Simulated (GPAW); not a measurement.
## Work function of 1T-IrSeTe monolayer at several levels

How far do functional and basis move the work function of 1T-IrSeTe monolayer?

Program: GPAW 26.7.0. Level of theory: GPAW, PAW setups; layer in a repeated cell with vacuum, relaxation of atoms and in-plane cell, in the first sound run; inputs show where later runs differ. Results are calculated unless marked as measured.

Most raw output is cut from this account.

## (1) Starting point

The cell holds 3 atoms: 1 Te, 1 Ir and 1 Se. Its edges and angles: a = 3.685 Å, b = 3.685 Å, c = 20.903 Å, α = 90.0°, β = 90.0°, γ = 120.0°. Vacuum lies along c.

## (2) Relaxing the atoms

Forces are removed first; all later runs use this geometry.

The input, run.py:

```python
import json
import numpy as np
from ase import Atoms
from ase.filters import FrechetCellFilter
from ase.optimize import BFGS
from gpaw import GPAW, PW

slab = Atoms(
    ['Te', 'Ir', 'Se'],
    positions=[
        [1.84265, 1.06386, 9.00000],
        [0.00000, 0.00000, 10.61133],
        [-0.00000, 2.12771, 11.90283]],
    cell=[[3.68531, 0.0, 0.0], [-1.84265, 3.19157, 0.0], [0.0, 0.0, 20.9028]],
    pbc=[True, True, True])

slab.calc = GPAW(mode=PW(600), xc='PBE', kpts={'size': (9, 9, 1), 'gamma': True},
                 occupations={'name': 'fermi-dirac', 'width': 0.05}, nbands='160%',
                 convergence={'density': 1e-05}, maxiter=200,
                 symmetry={'tolerance': 1e-3}, txt='slab.txt')
result = {}
# The in-plane cell is free; stress needs a cell that repeats along all three vectors
path = []
opt = BFGS(FrechetCellFilter(slab, mask=[1, 1, 0, 0, 0, 1]), maxstep=0.2)
opt.attach(lambda: path.append((slab.get_potential_energy(), slab.positions.tolist(), slab.get_forces().tolist())))
result['relaxed'] = bool(opt.run(fmax=0.02, steps=45))
result['path'] = path
result['cell'] = slab.cell.tolist()
print('in-plane lattice', slab.cell.cellpar().round(4)[[0, 1, 5]])
energy = slab.get_potential_energy()
fermi = slab.calc.get_fermi_level()
v = slab.calc.get_electrostatic_potential().mean((0, 1)) - fermi
n = slab.calc.get_pseudo_density().mean((0, 1))
L = slab.cell[2, 2]
z = np.arange(len(v)) * L / len(v)
low, high = slab.positions[:, 2].min(), slab.positions[:, 2].max()
below, above = np.interp([low - 6.8, high + 6.8], z, v)
slopes = [np.interp(x, z, np.gradient(v, z)) for x in (low - 6.8, high + 6.8)]
eps = np.array([[slab.calc.get_eigenvalues(k, s) for k in range(len(slab.calc.get_ibz_k_points()))]
                for s in range(slab.calc.get_number_of_spins())]) - fermi
top, bottom = eps[eps < 0].max(), eps[eps > 0].min()
dipole = slab.get_dipole_moment()[2]
print(f'energy {energy:.4f} eV, Fermi level {fermi:.4f} eV, dipole {dipole:.5f} e A')
print(f'potential 6.8 A off the faces, from the Fermi level: lower {below:.4f} eV, upper {above:.4f} eV')
print(f'slope of the potential there: lower {slopes[0]:.5f}, upper {slopes[1]:.5f} eV/A')
print(f'nearest levels on the mesh: {top:.4f} and {bottom:.4f} eV')
print('magnetic moment', round(slab.get_magnetic_moment(), 3))
result.update(energy=energy, fermi=fermi, dipole=dipole, below=below, above=above, slopes=slopes, edges=[top, bottom],
              z=z.tolist(), v=v.tolist(), n=n.tolist(), positions=slab.positions.tolist(),
              forces=slab.get_forces(apply_constraint=False).tolist(), moments=slab.get_magnetic_moments().tolist())
json.dump(result, open('result.json', 'w'))
```

Started as:

```sh
> OMP_NUM_THREADS=1 OPENBLAS_NUM_THREADS=1 python run.py
```

Wall time 8.7 min (1 thread of Arm Neoverse V1, shared host); peak memory 0.4 GiB.

This step gave:

| Property | Result |
| --- | --- |
| dipole along the normal | -0.01475 e·Å |
| levels nearest the Fermi level on the mesh | -0.01050, 0.03896 eV from the Fermi level |

Table of electrostatic potential energy of an electron (without an applied field's), less the Fermi level, planar mean by z:

z (Å), electrostatic potential energy of an electron (without an applied field's), less the Fermi level, planar mean (eV) and a bar from the least value:
```
        0        4.9 ##############################
        1        4.9 ##############################
        2        4.9 ##############################
        3        4.9 ##############################
        4        4.9 ##############################
        5        4.9 ##############################
        6        4.8 ##############################
        7        4.7 ##############################
        8        2.0 ##########################
        9      -16.9 
       10       -6.8 ##############
       11      -11.3 ########
       12      -11.8 #######
       13        3.9 ############################
       14        4.9 ##############################
       15        5.0 ##############################
       16        5.0 ##############################
       17        5.0 ##############################
       18        4.9 ##############################
       19        4.9 ##############################
       20        4.9 ##############################
```

Pseudo valence density, planar mean against z:

```
z (Å)  pseudo valence density, planar mean (e/Å³)
  5.0                                      3.8e-5
  5.5                                      1.4e-4
  6.0                                      5.3e-4
  6.5                                     0.00201
  7.0                                     0.00778
  7.5                                      0.0299
  8.0                                       0.106
  8.5                                       0.247
  9.0                                       0.120
  9.5                                       0.330
 10.0                                       0.505
 10.5                                        1.15
 11.0                                       0.815
 11.5                                       0.444
 12.0                                       0.265
 12.5                                       0.206
 13.0                                      0.0583
 13.5                                      0.0131
 14.0                                     0.00286
 14.5                                      6.3e-4
 15.0                                      1.5e-4
 15.5                                      3.3e-5
```

The relaxation lowered the energy of the cell by 0.0397 eV (energies extrapolated to zero smearing; the optimiser's log prints free energies). The largest force left on a free atom is 0.014 eV/Å.

## (3) Plane waves, PBE

With the geometry fixed, the planar mean of the potential gives the vacuum level on each side.

This step: GPAW, PAW setups; slab in vacuum (GPAW 26.7.0).

The cell differs from the one that the last finished run ended in (c 20.903 → 20.707 Å).

run.py, as its differences from that of step 2:

```diff
@@ -3,4 +3,2 @@
 from ase import Atoms
-from ase.filters import FrechetCellFilter
-from ase.optimize import BFGS
 from gpaw import GPAW, PW
@@ -10,21 +8,14 @@
     positions=[
-        [1.84265, 1.06386, 9.00000],
-        [0.00000, 0.00000, 10.61133],
-        [-0.00000, 2.12771, 11.90283]],
-    cell=[[3.68531, 0.0, 0.0], [-1.84265, 3.19157, 0.0], [0.0, 0.0, 20.9028]],
-    pbc=[True, True, True])
+        [1.90601, 1.10044, 9.00000],
+        [-0.00000, 0.00000, 10.52787],
+        [-0.00000, 2.20087, 11.70738]],
+    cell=[[3.81203, -0.0, 0.0], [-1.90601, 3.30131, 0.0], [0.0, 0.0, 20.7074]],
+    pbc=[True, True, False])
 
-slab.calc = GPAW(mode=PW(600), xc='PBE', kpts={'size': (9, 9, 1), 'gamma': True},
+slab.calc = GPAW(mode=PW(400), xc='PBE', kpts={'size': (9, 9, 1), 'gamma': True},
                  occupations={'name': 'fermi-dirac', 'width': 0.05}, nbands='160%',
                  convergence={'density': 1e-05}, maxiter=200,
+                 poissonsolver={'dipolelayer': 'xy'},
                  symmetry={'tolerance': 1e-3}, txt='slab.txt')
 result = {}
-# The in-plane cell is free; stress needs a cell that repeats along all three vectors
-path = []
-opt = BFGS(FrechetCellFilter(slab, mask=[1, 1, 0, 0, 0, 1]), maxstep=0.2)
-opt.attach(lambda: path.append((slab.get_potential_energy(), slab.positions.tolist(), slab.get_forces().tolist())))
-result['relaxed'] = bool(opt.run(fmax=0.02, steps=45))
-result['path'] = path
-result['cell'] = slab.cell.tolist()
-print('in-plane lattice', slab.cell.cellpar().round(4)[[0, 1, 5]])
 energy = slab.get_potential_energy()
```

The job ended after 30 s (1 thread; peak memory 0.21 GiB).

This step gave:

```
dipole along the normal                    : -0.01122 e·Å
levels nearest the Fermi level on the mesh : -0.01061, 0.03900 eV from the Fermi level
upper work function                        : 5.002 eV
lower work function                        : 4.843 eV
```

Electrostatic potential energy of an electron (without an applied field's), less the Fermi level, planar mean against z:

```
z (Å)  electrostatic potential energy of an electron (without an applied field's), less the Fermi level, planar mean (eV)
  0.0                                                                                                                4.92
  0.5                                                                                                                4.84
  1.0                                                                                                                4.84
  1.5                                                                                                                4.84
  2.0                                                                                                                4.84
  2.5                                                                                                                4.84
  3.0                                                                                                                4.84
  3.5                                                                                                                4.84
  4.0                                                                                                                4.84
  4.5                                                                                                                4.84
  5.0                                                                                                                4.84
  5.5                                                                                                                4.84
  6.0                                                                                                                4.83
  6.5                                                                                                                4.78
  7.0                                                                                                                4.60
  7.5                                                                                                                3.89
  8.0                                                                                                                1.22
  8.5                                                                                                               -7.43
  9.0                                                                                                               -17.4
  9.5                                                                                                               -9.22
 10.0                                                                                                               -7.78
 10.5                                                                                                               -14.5
 11.0                                                                                                               -10.2
 11.5                                                                                                               -13.5
 12.0                                                                                                               -9.22
 12.5                                                                                                                1.17
 13.0                                                                                                                4.13
 13.5                                                                                                                4.81
 14.0                                                                                                                4.96
 14.5                                                                                                                4.99
 15.0                                                                                                                5.00
 15.5                                                                                                                5.00
 16.0                                                                                                                5.00
 16.5                                                                                                                5.00
 17.0                                                                                                                5.00
 17.5                                                                                                                5.00
 18.0                                                                                                                5.00
 18.5                                                                                                                5.00
 19.0                                                                                                                5.00
 19.5                                                                                                                5.00
 20.0                                                                                                                5.00
 20.5                                                                                                                4.97
```

The pseudo valence density, planar mean by z:

z (Å), pseudo valence density, planar mean (e/Å³) and a bar from the least value:
```
     0.00       0.00 
     0.65       0.00 
     1.08       0.00 
     1.73       0.00 
     2.16       0.00 
     2.80       0.00 
     3.24       0.00 
     3.88       0.00 
     4.53       0.00 
     4.96       0.00 
     5.61       0.00 
     6.04       0.00 
     6.69       0.00 
     7.12       0.01 
     7.77       0.07 ##
     8.41       0.25 ######
     8.84       0.13 ###
     9.49       0.37 #########
     9.92       0.50 ############
    10.57       1.26 ##############################
    11.00       0.69 ################
    11.65       0.24 ######
    12.08       0.31 #######
    12.73       0.09 ##
    13.37       0.01 
    13.80       0.00 
    14.45       0.00 
    14.88       0.00 
    15.53       0.00 
    15.96       0.00 
    16.61       0.00 
    17.26       0.00 
    17.69       0.00 
    18.33       0.00 
    18.77       0.00 
    19.41       0.00 
    19.84       0.00 
    20.49       0.00
```

The potential is flat to 3.5e-5 eV/Å where it is read, so the vacuum is wide enough.

## (4) Self-consistent run: xc = "vdW-DF2"

The same geometry under vdW-DF2, to see how far the functional moves the levels against the vacuum (the van der Waals functionals take revPBE setups).

run.py, as its differences from that of step 3:

```diff
@@ -14,3 +14,3 @@
 
-slab.calc = GPAW(mode=PW(400), xc='PBE', kpts={'size': (9, 9, 1), 'gamma': True},
+slab.calc = GPAW(mode=PW(400), xc='vdW-DF2', kpts={'size': (9, 9, 1), 'gamma': True},
                  occupations={'name': 'fermi-dirac', 'width': 0.05}, nbands='160%',
```

Wall time 39 s (1 thread); peak memory 0.37 GiB.

This step gave:

| Property | Result |
| --- | --- |
| dipole along the normal | -0.01032 e·Å |
| levels nearest the Fermi level on the mesh | -0.01103, 0.05100 eV from the Fermi level |
| upper work function | 5.370 eV |
| lower work function | 5.224 eV |

Electrostatic potential energy of an electron (without an applied field's), less the Fermi level, planar mean against z:

```csv
z (Å),"electrostatic potential energy of an electron (without an applied field's), less the Fermi level, planar mean (eV)"
0,5.30
1,5.22
2,5.22
3,5.22
4,5.22
5,5.22
6,5.20
7,4.92
8,1.33
9,-17.5
10,-8.05
11,-10.4
12,-9.25
13,4.37
14,5.31
15,5.36
16,5.37
17,5.37
18,5.37
19,5.37
20,5.37
```

Table of pseudo valence density, planar mean by z:

```
z (Å)  pseudo valence density, planar mean (e/Å³)
  5.0                                      7.2e-5
  5.5                                      2.5e-4
  6.0                                      8.7e-4
  6.5                                     0.00310
  7.0                                      0.0113
  7.5                                      0.0400
  8.0                                       0.131
  8.5                                       0.243
  9.0                                       0.120
  9.5                                       0.377
 10.0                                       0.581
 10.5                                        1.21
 11.0                                       0.690
 11.5                                       0.368
 12.0                                       0.283
 12.5                                       0.168
 13.0                                      0.0460
 13.5                                      0.0112
 14.0                                     0.00259
 14.5                                      6.3e-4
 15.0                                      1.6e-4
 15.5                                      4.5e-5
```

Force by atom:

```
atom  x (eV/Å)  y (eV/Å)  z (eV/Å)  size
 Te1      0.00      0.00     -1.40  1.40
 Ir2      0.00      0.00      0.02  0.02
 Se3      0.00      0.00      1.37  1.37
```

The upper face's work function is 5.370 eV, against 5.002 eV in the first plane-wave PBE run at this geometry.

(Part 1 of 3 ends here.)

[Logs are printed without paths, hosts, clocks, repeated set-up lines and the standing remarks that a program may print on its own settings, such as how far it seeks lower states.]

[Hosts, paths, dates, database ids (printed as entryN), source tags and the programs' standing remarks are cut or masked in the printed files.]
